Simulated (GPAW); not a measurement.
# TlBr (honeycomb monolayer): G0W0 on several meshes in GPAW

How does the mesh move the gap of TlBr (honeycomb monolayer)?

Main program and level: GPAW 26.7.0; PBE and many-body steps on it, plane waves.

## Step 1: Set-up

The cell holds 2 atoms: 1 Tl and 1 Br. Cell: a = 5.256 Å, b = 5.256 Å, c = 11.400 Å, α = 90.0°, β = 90.0°, γ = 120.0°. Vacuum lies along c.

As a file:

```
Tl Br
1.0
     5.25581    0.00000    0.00000
    -2.62790    4.55166    0.00000
     0.00000    0.00000   11.40000
Tl Br
1 1
Direct
  0.33333 0.66667 0.46663
  0.66667 0.33333 0.53337
```

The structure was relaxed with PBE. The runs that relaxed it are not among those shown. Spin-orbit coupling is left out unless a step names it.

## Step 2: Empty states on the mesh, 6×6×1 mesh, 453 bands

This step: GPAW 26.7.0; DFT, PBE, plane waves, PAW.

The sums over transitions need many empty states on a uniform mesh; this step solves for them.

run.py reads:

```python
import json
import numpy as np
from gpaw.mpi import world
from gpaw import GPAW

calc = GPAW('gs.gpw').fixed_density(kpts={'size': (6, 6, 1), 'gamma': True},
    parallel={'domain': 1, 'band': 1},
    txt='nscf.txt')
calc.diagonalize_full_hamiltonian(nbands=453)
calc.write('full.gpw', mode='all')
res = {}
kpts = calc.get_ibz_k_points()
res['kpts'] = kpts
res['eigenvalues'] = [calc.get_eigenvalues(kpt=k) for k in range(len(kpts))]
res['n_electrons'] = calc.get_number_of_electrons()

if world.rank == 0:
    with open('result.json', 'w') as f:
        json.dump(res, f, default=lambda x: x.tolist())
```

Launch:

```sh
mpirun -n 4 gpaw python run.py
```

Numbers of over 12 decimals in the logs are rounded to 6 here.

Log:

```text
Diagonalizing LCAO Hamiltonian
Converting LCAO to pw mode
convergence criteria:
- Maximum integral of absolute [eigenst]ate change: 4e-08 eV^2 / valence electron
maximum number of iterations: 100

SCF iterations
|iter     |     time |      energy | eigst |  dens |
|iter:   1|  |             | +1.21 |       |
|iter:   2|  |             | +0.22 |       |
|iter:   3|  |             | -0.87 |       |
[...]
|iter:   9|  |             | -6.63 |       |
|iter:  10|  |             | -7.31 |       |
|iter:  11|  |             | -8.13c|       |
SCF steps: 11
  __  _  _
 | _ |_)|_||  |
 |__||  | ||/\| - 26.7.0

Input parameters:
  mode=PW(ecut=450.000000),
  convergence={'density': 1e-06, 'bands': -3},
  gpts=array([27, 27, 56]),
  kpts=MonkhorstPack(size=(6, 6, 1), gamma=True),
  maxiter=100,
  nbands=17,
  occupations=Occupations(name='fermi-dirac', width=0.001, fixmagmom=False),
  parallel={'domain': 1, 'band': 1},
  xc=XC(name='PBE')
Matrix size: 5889x5889
# Writing to full.gpw (mode='all')
  [... matrices ...]

timing:  # [seconds]
  Total: 380.997  # ━━━━━━━━━━━━━━━━━━━━━━━━━━━━━━━━━━━━━━━━━━━━━━━━━━━━━━━━━
```

Elapsed: 6.4 min, on 4 MPI ranks of Arm Neoverse V1, shared host; peak memory 11 GiB; 26 min of CPU time.

Numbers from this step:

```
gap                                                           : 3.271 eV
k of the valence top                                          : 0.3333, 0.3333, 0
k of the conduction bottom                                    : 0, 0, 0
least direct gap                                              : 3.536 eV
k points computed                                             : 7
lowest point of the top converged band, above the valence top : 80.9852 eV
```

On this mesh the gap is 3.271 eV.

## Step 3: 6×6×1

G0W0 replaces the xc potential by the self-energy, built once from these orbitals. Only a window of levels is corrected, while the sums run over the empty bands that the input names.

This step: G0W0 on PBE, plane waves, PAW.

run.py reads:

```python
import json
import numpy as np
from gpaw.mpi import world
from gpaw.response.g0w0 import G0W0

gw = G0W0('full.gpw',
    filename='gw',
    kpts=[0, 4, 6],
    bands=(8, 12),
    ecut=48,
    nbands=205,
    truncation='2D',
    integrate_gamma='sphere',
    q0_correction=True,
    frequencies={'type': 'nonlinear', 'domega0': 0.15, 'omega2': 15.0},
    eta=0.1,
    nblocksmax=True)
gw.calculate()
res = {mode: {k: v for k, v in r.items() if k != 'sigma_eskwn'}
       for mode, r in gw.all_results.items()}

if world.rank == 0:
    with open('result.json', 'w') as f:
        json.dump(res, f, default=lambda x: x.tolist())
```

Launch:

```sh
mpirun -n 4 gpaw python run.py
```

Log:

```text
Using integrator: PointIntegrator
NonLinearFrequencyDescriptor(from 0.000 to 63.793 eV, 155 points)
Nonperiodic BCs:  [False False  True]
Using integrator: PointIntegrator
NonLinearFrequencyDescriptor(from 0.000 to 63.793 eV, 155 points)
Nonperiodic BCs:  [False False  True]
Applying analytical 2D correction to W:
    Evaluating Gamma point contribution to W on a 15x15x1 grid
  ___  _ _ _
 |   || | | |
 | | || | | |
 |__ ||_____|
 |___|

BZ k-points: Symmetries present (total): 6

  [... matrices ...]
36 k-points: 6 x 6 x 1 Monkhorst-Pack grid + [1/12,1/12,0.000000]
7 k-points in the irreducible part of the Brillouin zone
       k-points in crystal coordinates                weights
   0:     0.00000000    0.00000000    0.00000000          1/36
   1:     0.16666667    0.00000000    0.00000000          6/36
   2:     0.33333333   -0.16666667    0.00000000          6/36
   3:     0.33333333    0.00000000    0.00000000          6/36
   4:     0.33333333    0.33333333    0.00000000          2/36
   5:     0.50000000    0.33333333    0.00000000         12/36
   6:     0.50000000    0.50000000    0.00000000          3/36

Distributing spins, k-points and bands (1 x 3 x 4) over 1 process
Number of blocks: 4

Quasi particle states:
k-points (IBZ indices): [0, 4, 6]
Band range: (8, 12)
  [... matrices ...]
Computational parameters:
Plane wave cut-off: 48 eV
Number of bands: 205
Coulomb cutoff: 2D
Broadening: 0.1 eV

fxc modes: GW
Kernel: RPA
Using full-frequency real axis integration
Summing all q:

Calculating screened Coulomb potential
2D Coulomb truncation
NonLinearFrequencyDescriptor(from 0.000 to 63.793 eV, 155 points)
Removing empty qpoint cache files...

Calculating chi0 body with:
    Ground state adapter containing:
    Number of spins: 1
    Number of kpoints: 36
    Number of irreducible kpoints: 7
    Number of completely occupied states: 10
    Number of partially occupied states: 10
    Occupied states memory: 6.229248046875 M / cpu

    Linear response parametrization:
    q_c: [1.3877787807814457e-17, 1.3877787807814457e-17, 0.0]
    Number of frequency points: 155
    Planewave cutoff: 48.0
    Number of bands: 205
    Number of planewaves: 187
    Broadening (eta): 0.1
    comm.size: 4
    kncomm.size: 1
    blockcomm.size: 4

    Memory estimate of potentially large arrays:
        chi0_wGG: 20.676403 M / cpu
Integrating chi0 body.

Symmetries of q_c:
    Direct symmetries (Uq -> q): 6
    Indirect symmetries (TUq -> q): 6
In total 12 allowed symmetries.

  [... matrices ...]
7 groups of equivalent kpoints. 80.555556% reduction.

Integral kind: spectral function
Integrating chi0 head and wings.

Symmetries of q_c:
    Direct symmetries (Uq -> q): 6
    Indirect symmetries (TUq -> q): 6
In total 12 allowed symmetries.

  [... matrices ...]
7 groups of equivalent kpoints. 80.555556% reduction.

Integral kind: spectral function wings

Calculating chi0 body with:
    Ground state adapter containing:
    Number of spins: 1
    Number of kpoints: 36
    Number of irreducible kpoints: 7
    Number of completely occupied states: 10
    Number of partially occupied states: 10
[... the further q-points ...]

Results:
f:      Occupation numbers
eps:     KS-eigenvalues [eV]
vxc:     KS vxc [eV]
exx:     Exact exchange [eV]
sigma:   Self-energies [eV]
dsigma:  Self-energy derivatives
Z:       Renormalization factors
qp:      QP-energies [eV]

k-point 0 (0): (0.000, 0.000, 0.000)                GW
band       f     eps     vxc     exx   sigma  dsigma       Z      qp
                                                                   GW
   8   1.000  -4.808 -15.166 -18.921   1.964  -0.324   0.755  -6.160
   9   1.000  -4.432 -14.267 -18.018   1.833  -0.307   0.765  -5.899
  10   0.000  -0.334  -7.628  -4.493  -1.690  -0.201   0.833   0.868
  11   0.000   1.062 -10.140  -6.258  -2.132  -0.222   0.818   2.494

k-point 1 (4): (0.333, 0.333, 0.000)                GW
band       f     eps     vxc     exx   sigma  dsigma       Z      qp
                                                                   GW
   8   1.000  -4.567 -14.502 -18.500   2.038  -0.318   0.759  -6.054
   9   1.000  -3.605 -15.504 -18.149   1.142  -0.276   0.784  -4.784
[...]
k-point 2 (6): (0.500, 0.500, 0.000)                GW
band       f     eps     vxc     exx   sigma  dsigma       Z      qp
                                                                   GW
[...]
9   1.000  -3.853 -15.085 -17.944   1.241  -0.281   0.781  -5.117
  10   0.000  -0.317  -7.925  -4.553  -1.909  -0.198   0.835   0.905
  11   0.000   0.777  -9.583  -6.095  -1.885  -0.219   0.821   2.093
```

The job ended after 2.2 min (4 MPI ranks; peak memory 2.1 GiB).

This step gave:

| Quantity | Value |
| --- | --- |
| G0W0 gap on the points computed | 5.652 eV |
| least direct G0W0 gap on the computed points | 6.021 eV |
| Z at the valence top | 0.7838 |
| Z at the conduction bottom | 0.8330 |
| starting gap on the mesh | 3.271 eV |
| k of the valence top | 0.3333, 0.3333, 0 |
| k of the conduction bottom | 0, 0, 0 |

The gap on the mesh goes from 3.27 eV to 5.65 eV, a correction of +2.38 eV.

## Step 4: Empty states on the mesh, 3×3×1 mesh, 215 bands

This step: DFT, PBE, plane waves, PAW.

run.py reads:

```python
import json
import numpy as np
from gpaw.mpi import world
from gpaw import GPAW

calc = GPAW('gs.gpw').fixed_density(kpts={'size': (3, 3, 1), 'gamma': True},
    nbands=250,
    convergence={'bands': 215},
    txt='nscf.txt')
calc.write('full.gpw', mode='all')
res = {}
kpts = calc.get_ibz_k_points()
res['kpts'] = kpts
res['eigenvalues'] = [calc.get_eigenvalues(kpt=k) for k in range(len(kpts))]
res['n_electrons'] = calc.get_number_of_electrons()

if world.rank == 0:
    with open('result.json', 'w') as f:
        json.dump(res, f, default=lambda x: x.tolist())
```

Launch:

```sh
mpirun -n 4 gpaw python run.py
```

Log:

```text
Diagonalizing LCAO Hamiltonian
Converting LCAO to pw mode
convergence criteria:
- Maximum integral of absolute [eigenst]ate change: 4e-08 eV^2 / valence electron
maximum number of iterations: 100

SCF iterations
|iter     |     time |      energy | eigst |  dens |
|iter:   1|  |             | +4.44 |       |
|iter:   2|  |             | +3.22 |       |
|iter:   3|  |             | +2.12 |       |
[...]
|iter:  16|  |             | -6.90 |       |
|iter:  17|  |             | -7.36 |       |
|iter:  18|  |             | -7.56c|       |
SCF steps: 18
  __  _  _
 | _ |_)|_||  |
 |__||  | ||/\| - 26.7.0

Input parameters:
  mode=PW(ecut=450.000000),
  convergence={'bands': 215},
  gpts=array([27, 27, 56]),
  kpts=MonkhorstPack(size=(3, 3, 1), gamma=True),
  maxiter=100,
  nbands=250,
  occupations=Occupations(name='fermi-dirac', width=0.001, fixmagmom=False),
  parallel={},
  xc=XC(name='PBE')
# Writing to full.gpw (mode='all')
  [... matrices ...]

timing:  # [seconds]
  Total: 0.075  # ━━━━━━━━━━━━━━━━━━━━━━━━━━━━━━━━━━━━━━━━━━━━━━━━━━━━━━━━━━━
```

Run time: 57 s. Hardware: 4 MPI ranks; peak memory 0.85 GiB.

Numbers from this step:

- gap: 3.271 eV
- k of the valence top: 0.3333, 0.3333, 0
- k of the conduction bottom: 0, 0, 0
- least direct gap: 3.656 eV
- k points computed: 3
- lowest point of the top converged band, above the valence top: 49.87 eV

On this mesh the gap is 3.271 eV.

## Step 5: 3×3×1

This step: G0W0 on PBE, plane waves, PAW.

run.py reads:

```python
import json
import numpy as np
from gpaw.mpi import world
from gpaw.response.g0w0 import G0W0

gw = G0W0('full.gpw',
    filename='gw',
    kpts=[0, 1, 2],
    bands=(8, 12),
    ecut=48,
    nbands=205,
    truncation='2D',
    integrate_gamma='sphere',
    q0_correction=True,
    frequencies={'type': 'nonlinear', 'domega0': 0.15, 'omega2': 15.0},
    eta=0.1,
    nblocksmax=True)
gw.calculate()
res = {mode: {k: v for k, v in r.items() if k != 'sigma_eskwn'}
       for mode, r in gw.all_results.items()}

if world.rank == 0:
    with open('result.json', 'w') as f:
        json.dump(res, f, default=lambda x: x.tolist())
```

Launch:

```sh
mpirun -n 4 gpaw python run.py
```

Log:

```text
Using integrator: PointIntegrator
NonLinearFrequencyDescriptor(from 0.000 to 63.793 eV, 155 points)
Nonperiodic BCs:  [False False  True]
Using integrator: PointIntegrator
NonLinearFrequencyDescriptor(from 0.000 to 63.793 eV, 155 points)
Nonperiodic BCs:  [False False  True]
Applying analytical 2D correction to W:
    Evaluating Gamma point contribution to W on a 27x27x1 grid
  ___  _ _ _
 |   || | | |
 | | || | | |
 |__ ||_____|
 |___|

BZ k-points: Symmetries present (total): 6

  [... matrices ...]
9 k-points: 3 x 3 x 1 Monkhorst-Pack grid
3 k-points in the irreducible part of the Brillouin zone
       k-points in crystal coordinates                weights
   0:     0.00000000    0.00000000    0.00000000          1/9
   1:     0.33333333    0.00000000    0.00000000          6/9
   2:     0.33333333    0.33333333    0.00000000          2/9

Distributing spins, k-points and bands (1 x 3 x 4) over 1 process
Number of blocks: 4

Quasi particle states:
k-points (IBZ indices): [0, 1, 2]
Band range: (8, 12)
  [... matrices ...]
Computational parameters:
Plane wave cut-off: 48 eV
Number of bands: 205
Coulomb cutoff: 2D
Broadening: 0.1 eV

fxc modes: GW
Kernel: RPA
Using full-frequency real axis integration
Summing all q:

Calculating screened Coulomb potential
2D Coulomb truncation
NonLinearFrequencyDescriptor(from 0.000 to 63.793 eV, 155 points)
Removing empty qpoint cache files...

Calculating chi0 body with:
    Ground state adapter containing:
    Number of spins: 1
    Number of kpoints: 9
    Number of irreducible kpoints: 3
    Number of completely occupied states: 10
    Number of partially occupied states: 10
    Occupied states memory: 6.229248046875 M / cpu

    Linear response parametrization:
    q_c: [0.0, 0.0, 0.0]
    Number of frequency points: 155
[...]
comm.size: 4
    kncomm.size: 1
    blockcomm.size: 4

    Memory estimate of potentially large arrays:
        chi0_wGG: 20.676403 M / cpu
Integrating chi0 body.

Symmetries of q_c:
    Direct symmetries (Uq -> q): 6
    Indirect symmetries (TUq -> q): 6
In total 12 allowed symmetries.

  [... matrices ...]
3 groups of equivalent kpoints. 66.666667% reduction.

Integral kind: spectral function
Integrating chi0 head and wings.

Symmetries of q_c:
    Direct symmetries (Uq -> q): 6
    Indirect symmetries (TUq -> q): 6
In total 12 allowed symmetries.

  [... matrices ...]
3 groups of equivalent kpoints. 66.666667% reduction.

Integral kind: spectral function wings

Calculating chi0 body with:
    Ground state adapter containing:
    Number of spins: 1
    Number of kpoints: 9
    Number of irreducible kpoints: 3
    Number of completely occupied states: 10
    Number of partially occupied states: 10
[... the further q-points ...]

Results:
f:      Occupation numbers
eps:     KS-eigenvalues [eV]
vxc:     KS vxc [eV]
exx:     Exact exchange [eV]
sigma:   Self-energies [eV]
dsigma:  Self-energy derivatives
Z:       Renormalization factors
qp:      QP-energies [eV]

k-point 0 (0): (0.000, 0.000, 0.000)                GW
band       f     eps     vxc     exx   sigma  dsigma       Z      qp
                                                                   GW
   8   1.000  -4.808 -15.166 -18.912   1.906  -0.304   0.767  -6.219
   9   1.000  -4.432 -14.267 -18.012   1.777  -0.263   0.792  -5.990
  10   0.000  -0.334  -7.628  -4.494  -1.687  -0.211   0.826   0.860
[...]
k-point 1 (1): (0.333, 0.000, 0.000)                GW
band       f     eps     vxc     exx   sigma  dsigma       Z      qp
                                                                   GW
[...]
k-point 2 (2): (0.333, 0.333, 0.000)                GW
band       f     eps     vxc     exx   sigma  dsigma       Z      qp
                                                                   GW
[...]
10   0.000   0.183  -8.747  -5.100  -1.930  -0.253   0.798   1.553
  11   0.000   0.735  -9.644  -5.983  -2.021  -0.180   0.848   2.126
```

It took 32 s on 4 MPI ranks; peak memory 1.8 GiB.

This step gave:

```yaml
g0w0_gap_on_the_points_computed: 5.691 eV
least_direct_g0w0_gap_on_the_computed_points: 6.206 eV
z_at_the_valence_top: 0.7918
z_at_the_conduction_bottom: 0.8256
starting_gap_on_the_mesh: 3.271 eV
k_of_the_valence_top: 0.3333, 0.3333, 0
k_of_the_conduction_bottom: 0, 0, 0
```

Against G0W0 in GPAW (6×6×1 mesh, 205 bands, screening to 48 eV, full frequency, Hilbert transform), the gap moves by +0.039 eV.

## Step 6: The runs together

Times are wall times on 4 MPI ranks of Arm Neoverse V1, shared host, good to a factor of about two.

```tsv
run	mesh	bands	screening cutoff (eV)	DFT gap (eV)	gap on the mesh (eV)	direct (eV)	time
6×6×1	6×6×1	205	48	3.271	5.652	6.021	2.2 min
3×3×1	3×3×1	205	48	3.271	5.691	6.206	32 s
```

## Step 7: Results

```yaml
6x6x1: 5.652 eV
3x3x1: 5.691 eV
known_limits: not at the basis limit; no spin-orbit coupling
```

3×3×1: +0.039 eV against 6×6×1. Bands and cutoff are finite, so the gap is not at the basis limit. The miss can reach some tenths of an eV and take either sign; the mesh is an error of its own. These stock PAW sets were not made for GW; the filled d or f shell of Br lies in the frozen core, which bears on start and correction. In the G0W0 runs levels were corrected at 3 k points alone, so a gap called «on the mesh» is the least over those, and an edge elsewhere would be missed. Where an edge is built on 6p states of lead, bismuth or thallium, scalar-relativistic gaps usually stand too wide, by a few tenths to over one eV. The many-body steps are scalar-relativistic: spin-orbit coupling is not in them.

[Paths, hosts, dates, memory and timing lines, banners, echoed tables and standing remarks are left out of the program output.]

[Logs are printed without paths, hosts, clocks, repeated set-up lines and the standing remarks that a program may print on its own settings, such as how far it seeks lower states.]

[Runs of the session that timed out or met a known fault of the program may be left out.]

[Hosts, paths, dates, database ids (printed as entryN), source tags and the programs' standing remarks are cut or masked in the printed files.]
